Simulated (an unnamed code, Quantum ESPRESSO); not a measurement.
# Complex bands of BaTiO3, cubic perovskite type, lattice constant set to 3.969 Å, part 4 of 4

How good a tunnel barrier is BaTiO3, cubic perovskite type, lattice constant set to 3.969 Å?

Quantum ESPRESSO 7.5; plane-wave DFT, LDA, PseudoDojo norm-conserving pseudopotentials; cross-check by the unnamed code with PAW datasets.

So far. Step 2 (Self-consistent run): The run needed 14 iterations to bring the estimated error under 1e-09 Ry.

## Step 6: The same in the unnamed code

A second code with its own PAW datasets, on the same atoms.

Level of this step: plane-wave DFT, LDA, unnamed-code PAW (unnamed code).

The input, input.yaml:

```yaml
crystal:
  lattice:
    - [3.969, 0.0, 0.0]
    - [0.0, 3.969, 0.0]
    - [0.0, 0.0, 3.969]
  atoms:
    - { symbol: Ba, position: [0.0, 0.0, 0.0] }
    - { symbol: O, position: [0.5, 0.5, 0.0] }
    - { symbol: Ti, position: [0.5, 0.5, 0.5] }
    - { symbol: O, position: [0.5, 0.0, 0.5] }
    - { symbol: O, position: [0.0, 0.5, 0.5] }
kpoints:
  mp_grid: { grid: [6, 6, 6] }
hamiltonian:
  xc: lda
scf:
  occupations: { method: fixed }
  convergence: { dr2_threshold: 1.0e-09 }
output:
  transmission:
    leads: [[0, 0]]
    kpoints: [[0, 0], [0.5, 0], [0.5, 0.5], [0.25, 0]]
    e_range: [-2.04, 4.93]
    de: 0.17
```

Started as:

```sh
> dft run input.yaml --threads 2 --pin off --max-ram 4096MiB --backend cpu --events-out ev --progress --plain --runs-dir out
```

Numbers of over 12 decimals in the logs are rounded to 6 here.

The log of the run:

```text
Engine: dft, x86_64-unknown-linux-gnu
Pseudopotentials: kind: paw
Pseudopotential: Ba, paw, valence charge 10, recommended cutoff 420 eV (normal), Ba.paw
Pseudopotential: O, paw, valence charge 6, recommended cutoff 420 eV (normal), O.paw
Pseudopotential: Ti, paw, valence charge 12, recommended cutoff 420 eV (normal), Ti.paw
Functional definition: SPW92
  exchange = slater_x
  correlation = pw_c
Crystal: 5 atoms, lattice volume = 62.524 Å³
Basis set: ecut = 420 eV, 1213 PW (Γ)
Bands: 25, of which v1, the nominal top of the filled ones, is band 20 counted from 1 (19 counted from 0)
Symmetry: 48 space group operations
Space group: Pm-3m (ITA 221), of the structure as read, at distance tolerance 4.0e-5 Å
k-points: 20 of 216
Non-local potential: Ba, projectors of the file, l = 0: 3, l = 1: 2, l = 2: 2, l = 3: 2
Non-local potential: O, projectors of the file, l = 0: 2, l = 1: 2, l = 2: 1
Non-local potential: Ti, projectors of the file, l = 0: 3, l = 1: 2, l = 2: 3, l = 3: 1
PAW form: soft (Blöchl's): semilocal exchange-correlation on the pseudo side does not see the compensation charge
PAW frozen core: Ba, regenerated for the run's functional, and the local potential with it (the file was generated under x = pbe(κ = 0.804, μ = 0.219515), c = pbe(β = 0.066725))
PAW frozen core: O, regenerated for the run's functional, and the local potential with it (the file was generated under x = pbe(κ = 0.804, μ = 0.219515), c = pbe(β = 0.066725))
PAW frozen core: Ti, regenerated for the run's functional, and the local potential with it (the file was generated under x = pbe(κ = 0.804, μ = 0.219515), c = pbe(β = 0.066725))
PAW one-centre angular grid: Ba, 194 points (default); XC on 64 Gauss nodes
PAW one-centre angular grid: O, 110 points (default); XC on 64 Gauss nodes
PAW one-centre angular grid: Ti, 590 points (default); XC on 64 Gauss nodes
Initial density: superposition of atomic densities (neutral atoms: chi_scale 0, normalization atom), corrected by the library's trained network
Initial wavefunctions: pseudopotential atomic-orbital guess
Functional: x = slater, c = lda
SCF iter   1: F=—  HF=-9904.513821 eV  |F-HF|=—  |Δ(HF+E_count)|=         —  Δρ=1.88e-2  dr2=2.15e-1  ethr=1.77e-3  ⟨swp⟩=4.3  Hψ=2108  notcnv=0  defer=45
preconditioner: auto → Resta (q_TF=auto, 2.533 Å⁻¹)  ε∞=6.0  [insulator: Δε(μ)=1.522 eV  Ē_g=11.837 eV  n_scr=18 (ndim 8)  ℏωp=26.6 eV  f_vac=0.000  ε∞_Penn≈6.0]
SCF iter   2: F=—  HF=-9904.481823 eV  |F-HF|=—  |Δ(HF+E_count)|=   3.20e-2  Δρ=1.07e-2  dr2=5.95e-2  ethr=5.38e-4  ⟨swp⟩=2.0  Hψ=903  notcnv=0  defer=42
SCF iter   3: F=—  HF=-9904.470818 eV  |F-HF|=—  |Δ(HF+E_count)|=   1.10e-2  Δρ=2.86e-3  dr2=3.34e-3  ethr=1.49e-4  ⟨swp⟩=2.5  Hψ=733  notcnv=0  defer=46
SCF iter   4: F=—  HF=-9904.469989 eV  |F-HF|=—  |Δ(HF+E_count)|=   8.29e-4  Δρ=7.33e-4  dr2=2.24e-4  ethr=8.36e-6  ⟨swp⟩=2.4  Hψ=935  notcnv=0  defer=52
SCF iter   5: F=—  HF=-9904.469957 eV  |F-HF|=—  |Δ(HF+E_count)|=   3.22e-5  Δρ=1.51e-4  dr2=1.54e-5  ethr=5.60e-7  ⟨swp⟩=2.0  Hψ=714  notcnv=0  defer=51
SCF iter   6: F=—  HF=-9904.469954 eV  |F-HF|=—  |Δ(HF+E_count)|=   3.15e-6  Δρ=5.38e-5  dr2=1.90e-6  ethr=3.84e-8  ⟨swp⟩=2.0  Hψ=790  notcnv=0  defer=20
SCF iter   7: F=—  HF=-9904.469954 eV  |F-HF|=—  |Δ(HF+E_count)|=   4.71e-7  Δρ=1.65e-5  dr2=1.67e-7  ethr=4.74e-9  ⟨swp⟩=1.9  Hψ=594  notcnv=0  defer=20
SCF iter   8: F=-9904.469954 eV  HF=-9904.469954 eV  |F-HF|=5.46e-11  |Δ(HF+E_count)|=   2.86e-8  Δρ=1.04e-6  dr2=6.34e-10  ethr=2.50e-12  ⟨swp⟩=9.1  Hψ=2748  notcnv=0
SCF 1 converged in 8 iterations: F = -9904.469954 eV  dr2 = 6.34e-10
  greatest PAW one-centre occupation: 0.999 electrons in one spin orbital (limit 2), on the Ti atom at site 2 (counted from 0), in its partial waves of l = 0
transmission: 6 of 24 steps passed
transmission: 12 of 24 steps passed
transmission: 18 of 24 steps passed
transmission: 24 of 24 steps passed
SCF converged after 8 iterations
Free energy (F): -9904.469954 eV
Harris-Foulkes:  -9904.469954 eV  (|F-HF|=5.46e-11)
Internal energy: -9904.469954 eV  (E = F + TS)
E sigma→0 (E₀):  -9904.469954 eV
Fermi energy:    10.283697 eV
--- Per-component energies (eV) ---
  E_band       = -135.335297
  E_kinetic    = 967.332052
  E_local      = -2067.286118  (includes V_loc(G=0)·N_el)
  E_nonlocal   = 216.087013
  E_hartree    = 803.724029
  E_xc         = -485.663494
  E_vxc        = -543.172052  (∫ρ·V_xc dr)
  E_paw        = -6494.890218  (= ΣΔE_a)
  E_vpaw       = -315.751874  (= ΣTr[D̂ρ^β])
  E_aug_tail   = 0.007634  (compensation charges beyond the density's cutoff)
  E_ewald      = -2844.680083
  E_core_change = 0.899230  (= ΣΔE_core)
  E_smearing   = -0.000000  (= −TS)
  E_closure    = -0.000000  (closes the sum)
  Σ components = -9904.469954   (vs F -9904.469954, Δ=0.00e0)
--- Band table (eV; the first three rows and the last of 20) ---
  k-point 0: bands = [... 16 lower, 9.1124, 10.2099, 10.2099, 10.2099, 12.0581, 12.0581, 12.0581, 14.4669, ... 1 higher]
  k-point 1: bands = [... 16 lower, 8.8789, 9.5609, 10.0136, 10.0136, 12.0921, 12.6118, 12.6118, 14.4705, ... 1 higher]
  k-point 2: bands = [... 16 lower, 8.5029, 8.6713, 9.7282, 9.7282, 12.1622, 13.5072, 13.5072, 14.4745, ... 1 higher]
  k-point 19: bands = [... 16 lower, 7.9561, 10.2837, 10.2837, 10.2837, 14.6336, 14.6336, 14.6336, 17.1894, ... 1 higher]
--- Transmission ---
  basis      : 137 plane waves across, 6 finite elements along
  points     : 4, as listed
  energies   : 42 from -2.040000 to 4.930000 eV about the Fermi level, 0.170000 eV apart; the leads are filled to 0.887177 eV, and channels, transmission and decay are at 0.850000 eV
  crystal 0  : Ba1O3Ti1, at the sites [0, 0], period 3.9690 Å: whole cells are its period
    offset         : up to 0.0000 Å between an atom of the period and one for which it stands
    channels       : 0.000000e0 a spin
    conductance    : none, the energies end too early or step too widely for 300 K: set another output.transmission.e_range or a lower de, or, where they end at an eighth of basis.ecutwfc, a higher one
    slowest decay  : 0.2291 /Å at (0.0000, 0.0000)
```

Run time: 9.7 s. Hardware: 2 threads of AMD EPYC 9R45, shared host; peak memory 0.51 GiB; 13 s of CPU time.

Read from the output:

| Quantity | Value |
| --- | --- |
| free energy | -9904.4700 eV |
| gap by band count | 1.774 eV |
| symmetry operations | 48 |
| slowest decay at the grid energy nearest mid-gap | 0.2291 Å⁻¹ |
| peak of the smallest κ at the zone centre | 0.2317 Å⁻¹ |
| energy of the peak at the zone centre | 1.02 eV |
| peak of the smallest κ at (1/2, 0) | 0.2785 Å⁻¹ |
| peak of the smallest κ at (1/2, 1/2) | 0.3383 Å⁻¹ |
| peak of the smallest κ at (1/4, 0) | 0.2667 Å⁻¹ |
| valence top, on the run's zero | 10.28 eV |

K across = (0, 0) in the cell's reciprocal vectors; values within 0.0025 1/Å of each other count once, columns are sorted by size at each energy, a dash where no further value was kept. The Im kz of the slowest decaying states by energy, zero at the highest filled level of the SCF mesh:

| energy (eV) | decay 1 (Å⁻¹) | decay 2 (Å⁻¹) | decay 3 (Å⁻¹) |
| --- | --- | --- | --- |
| -2.04 | 0.120 | 0.139 | 0.166 |
| -1.87 | 0.0432 | 0.219 | 0.864 |
| -1.70 | 0.260 | 0.879 | 0.906 |
| -1.53 | 0.293 | 0.718 | 0.871 |
| -1.36 | 0.321 | 0.605 | 0.862 |
| -1.02 | 0.159 | 0.190 | 0.366 |
| -0.85 | 0.220 | 0.264 | 0.305 |
| -0.68 | 0.0478 | 0.260 | 0.313 |
| -0.51 | 0.291 | 0.350 | 0.417 |
| -0.34 | 0.318 | 0.378 | 0.430 |
| -0.17 | 0.345 | 0.400 | 0.442 |
| 0.00 | 0.0773 | 0.133 | 0.377 |
| 0.17 | 0.135 | 0.210 | 0.412 |
| 0.34 | 0.169 | 0.238 | 0.445 |
| 0.68 | 0.214 | 0.250 | 0.462 |
| 0.85 | 0.229 | 0.244 | 0.467 |
| 1.02 | 0.232 | 0.241 | 0.471 |
| 1.19 | 0.213 | 0.251 | 0.474 |
| 1.36 | 0.187 | 0.258 | 0.475 |
| 1.53 | 0.149 | 0.263 | 0.475 |
| 1.70 | 0.0852 | 0.267 | 0.350 |
| 1.87 | 0.269 | 0.471 | 0.488 |
| 2.04 | 0.270 | 0.410 | 0.467 |
| 2.21 | 0.269 | 0.462 | 0.480 |
| 2.55 | 0.262 | 0.449 | 0.467 |
| 2.72 | 0.257 | 0.441 | 0.459 |
| 2.89 | 0.249 | 0.432 | 0.449 |
| 3.06 | 0.239 | 0.421 | 0.438 |
| 3.23 | 0.227 | 0.409 | 0.425 |
| 3.40 | 0.212 | 0.395 | 0.410 |
| 3.57 | 0.194 | 0.379 | 0.394 |
| 3.74 | 0.133 | 0.170 | 0.362 |
| 3.91 | 0.137 | 0.207 | 0.341 |
| 4.25 | 0.299 | 0.304 | 0.312 |
| 4.42 | 0.273 | 0.334 | 0.518 |
| 4.59 | 0.236 | 0.363 | 0.505 |
| 4.76 | 0.192 | 0.389 | 0.492 |
| 4.93 | 0.130 | 0.412 | 0.479 |

K across = (0, 0) in the cell's reciprocal vectors. The Re kz of states that move upwards by energy, zero at the highest filled level of the SCF mesh:

```
energy (eV)  channel 1 (Å⁻¹)  channel 2 (Å⁻¹)  channel 3 (Å⁻¹)  channel 4 (Å⁻¹)
      -2.04                -                -                -                -
      -1.70           -0.563           -0.450           -0.436           -0.436
      -1.36           -0.440           -0.233           -0.203           -0.203
      -1.02           -0.342                -                -                -
      -0.68           -0.252                -                -                -
      -0.34           -0.323           -0.323           -0.155                -
       0.00                -                -                -                -
       0.34                -                -                -                -
       0.68                -                -                -                -
       1.02                -                -                -                -
       1.36                -                -                -                -
       1.87            0.100            0.100            0.494                -
       2.21            0.229            0.229                -                -
       2.55            0.327            0.327                -                -
       2.89            0.423            0.423                -                -
       3.23            0.530            0.530                -                -
       3.57            0.695            0.695                -                -
       3.91                -                -                -                -
       4.25           0.0721                -                -                -
       4.59            0.189                -                -                -
       4.93            0.275                -                -                -
```

K across = (1/2, 0) in the cell's reciprocal vectors; values within 0.0025 1/Å of each other count once, columns are sorted by size at each energy, a dash where no further value was kept. The Im kz of the slowest decaying states by energy, zero at the highest filled level of the SCF mesh:

```csv
energy (eV),decay 1 (Å⁻¹),decay 2 (Å⁻¹),decay 3 (Å⁻¹)
-2.04,0.109,0.251,0.336
-1.87,0.00305,0.244,0.247
-1.70,0.0520,0.202,0.235
-1.53,0.215,0.277,1.05
-1.36,0.181,0.330,1.03
-1.02,0.405,0.982,1.22
-0.85,0.433,0.956,1.22
-0.68,0.172,0.199,0.457
-0.51,0.129,0.154,0.253
-0.34,0.174,0.206,0.309
-0.17,0.204,0.238,0.351
0.00,0.156,0.226,0.260
0.17,0.244,0.273,0.367
0.34,0.258,0.280,0.444
0.68,0.279,0.517,0.543
0.85,0.274,0.286,0.534
1.02,0.263,0.292,0.550
1.19,0.246,0.296,0.563
1.36,0.224,0.300,0.573
1.53,0.194,0.302,0.572
1.70,0.150,0.303,0.568
1.87,0.0706,0.302,0.563
2.04,0.301,0.555,0.607
2.21,0.298,0.545,0.609
2.55,0.289,0.517,0.612
2.72,0.283,0.499,0.613
2.89,0.275,0.476,0.614
3.06,0.265,0.447,0.615
3.23,0.252,0.411,0.619
3.40,0.237,0.358,0.623
3.57,0.218,0.260,0.580
3.74,0.120,0.193,0.376
3.91,0.159,0.201,0.436
4.25,0.209,0.297,0.485
4.42,0.278,0.331,0.497
4.59,0.323,0.361,0.503
4.76,0.357,0.386,0.505
4.93,0.383,0.409,0.505
```

K across = (1/2, 1/2) in the cell's reciprocal vectors; values within 0.0025 1/Å of each other count once, columns are sorted by size at each energy, a dash where no further value was kept. Table of Im kz of the slowest decaying states by energy, zero at the highest filled level of the SCF mesh:

| energy (eV) | decay 1 (Å⁻¹) | decay 2 (Å⁻¹) | decay 3 (Å⁻¹) |
| --- | --- | --- | --- |
| -2.04 | 0.212 | 0.447 | 1.07 |
| -1.87 | 0.264 | 0.468 | 1.07 |
| -1.70 | 0.306 | 0.476 | 1.08 |
| -1.53 | 0.112 | 0.342 | 0.475 |
| -1.36 | 0.157 | 0.374 | 0.465 |
| -1.02 | 0.214 | 0.411 | 0.428 |
| -0.85 | 0.157 | 0.234 | 0.452 |
| -0.68 | 0.252 | 0.474 | 0.588 |
| -0.51 | 0.267 | 0.495 | 0.630 |
| -0.34 | 0.279 | 0.515 | 0.658 |
| -0.17 | 0.291 | 0.534 | 0.618 |
| 0.00 | 0.0185 | 0.0777 | 0.300 |
| 0.17 | 0.179 | 0.308 | 0.570 |
| 0.34 | 0.243 | 0.315 | 0.587 |
| 0.68 | 0.321 | 0.326 | 0.621 |
| 0.85 | 0.330 | 0.349 | 0.637 |
| 1.02 | 0.334 | 0.371 | 0.653 |
| 1.19 | 0.336 | 0.390 | 0.669 |
| 1.36 | 0.338 | 0.407 | 0.685 |
| 1.53 | 0.338 | 0.420 | 0.684 |
| 1.70 | 0.338 | 0.432 | 0.671 |
| 1.87 | 0.337 | 0.443 | 0.656 |
| 2.04 | 0.336 | 0.451 | 0.638 |
| 2.21 | 0.334 | 0.459 | 0.617 |
| 2.55 | 0.327 | 0.470 | 0.564 |
| 2.72 | 0.322 | 0.475 | 0.531 |
| 2.89 | 0.316 | 0.478 | 0.492 |
| 3.06 | 0.309 | 0.445 | 0.481 |
| 3.23 | 0.302 | 0.386 | 0.483 |
| 3.40 | 0.293 | 0.307 | 0.485 |
| 3.57 | 0.180 | 0.283 | 0.487 |
| 3.74 | 0.271 | 0.488 | 0.523 |
| 3.91 | 0.258 | 0.385 | 0.490 |
| 4.25 | 0.225 | 0.497 | 0.800 |
| 4.42 | 0.138 | 0.204 | 0.238 |
| 4.59 | 0.179 | 0.235 | 0.405 |
| 4.76 | 0.146 | 0.281 | 0.499 |
| 4.93 | 0.101 | 0.305 | 0.544 |

K across = (1/4, 0) in the cell's reciprocal vectors; values within 0.0025 1/Å of each other count once, columns are sorted by size at each energy, a dash where no further value was kept. Table of Im kz of the slowest decaying states by energy, zero at the highest filled level of the SCF mesh:

| energy (eV) | decay 1 (Å⁻¹) | decay 2 (Å⁻¹) | decay 3 (Å⁻¹) |
| --- | --- | --- | --- |
| -2.04 | 0.220 | 0.302 | 0.503 |
| -1.70 | 0.200 | 0.205 | 0.391 |
| -1.36 | 0.0345 | 0.0750 | 0.123 |
| -1.02 | 0.0386 | 0.115 | 0.328 |
| -0.68 | 0.128 | 0.295 | 0.343 |
| -0.34 | 0.109 | 0.121 | 0.198 |
| 0.00 | 0.201 | 0.231 | 0.368 |
| 0.34 | 0.242 | 0.264 | 0.445 |
| 0.68 | 0.267 | 0.458 | 0.507 |
| 1.02 | 0.248 | 0.284 | 0.461 |
| 1.36 | 0.207 | 0.294 | 0.454 |
| 1.53 | 0.173 | 0.297 | 0.446 |
| 1.87 | 0.300 | 0.423 | 0.591 |
| 2.21 | 0.301 | 0.384 | 0.605 |
| 2.55 | 0.309 | 0.314 | 0.616 |
| 2.89 | 0.244 | 0.305 | 0.399 |
| 3.23 | 0.238 | 0.432 | 0.617 |
| 3.57 | 0.209 | 0.441 | 0.612 |
| 3.91 | 0.153 | 0.162 | 0.206 |
| 4.25 | 0.272 | 0.300 | 0.421 |
| 4.59 | 0.332 | 0.364 | 0.395 |
| 4.93 | 0.343 | 0.352 | 0.412 |

## Step 7: The arithmetic

T falls as exp(−2κd). With κ = 0.231 1/Å, 10 Å of barrier pass exp(−2 × 0.231 × 10) = 0.0098 of that channel, interfaces aside.

## Step 8: Summary of results

| Item | Value |
| --- | --- |
| gap on the SCF mesh | 1.77 eV |
| smallest κ at mid-gap among the four k points, at the zone centre | 0.231 Å⁻¹ |
| peak of the smallest κ in the stop band at the zone centre | 0.232 Å⁻¹ |
| peak of the smallest κ in the stop band at (1/2, 0) | 0.279 Å⁻¹ |
| peak of the smallest κ in the stop band at (1/2, 1/2) | 0.340 Å⁻¹ |
| peak of the smallest κ in the stop band at (1/4, 0) | 0.261 Å⁻¹ |
| energy of the peak at the zone centre, over the highest filled level | 0.85 eV |
| peak at the zone centre by the unnamed code | 0.232 Å⁻¹ |

What this shows: With a gap of 1.77 eV on the mesh, the smallest κ at mid-gap among the four k points, at the zone centre is 0.231 Å⁻¹ (LDA, PseudoDojo norm-conserving). For a barrier with the Fermi level at mid-gap the slowest state found, at the zone centre, loses a factor of ten in probability every 5.0 Å or so. Stop bands away from the zone centre are mostly wider than the gap, so their peaks can lie above the conduction bottom. At the zone centre pwcond's peak is 0.232 and the unnamed code's 0.232 1/Å, 0 % apart. A semilocal gap is too small, often by a third to a half and by more in narrow-gap crystals, so real barriers decay faster. Spin-orbit coupling is left out; depending on the atoms that carry the levels of interest, it can split and shift them by tens to hundreds of meV.

[Logs are printed without paths, hosts, clocks, repeated set-up lines and the standing remarks that a program may print on its own settings, such as how far it seeks lower states.]

[Hosts, paths, dates, database ids (printed as entryN), source tags and the programs' standing remarks are cut or masked in the printed files.]

[Maps of the electrostatic potential energy from the unnamed code leave out the sawtooth potential of an applied field or a dipole correction, so their vacuum need not be flat; planar profiles and work functions include it.]
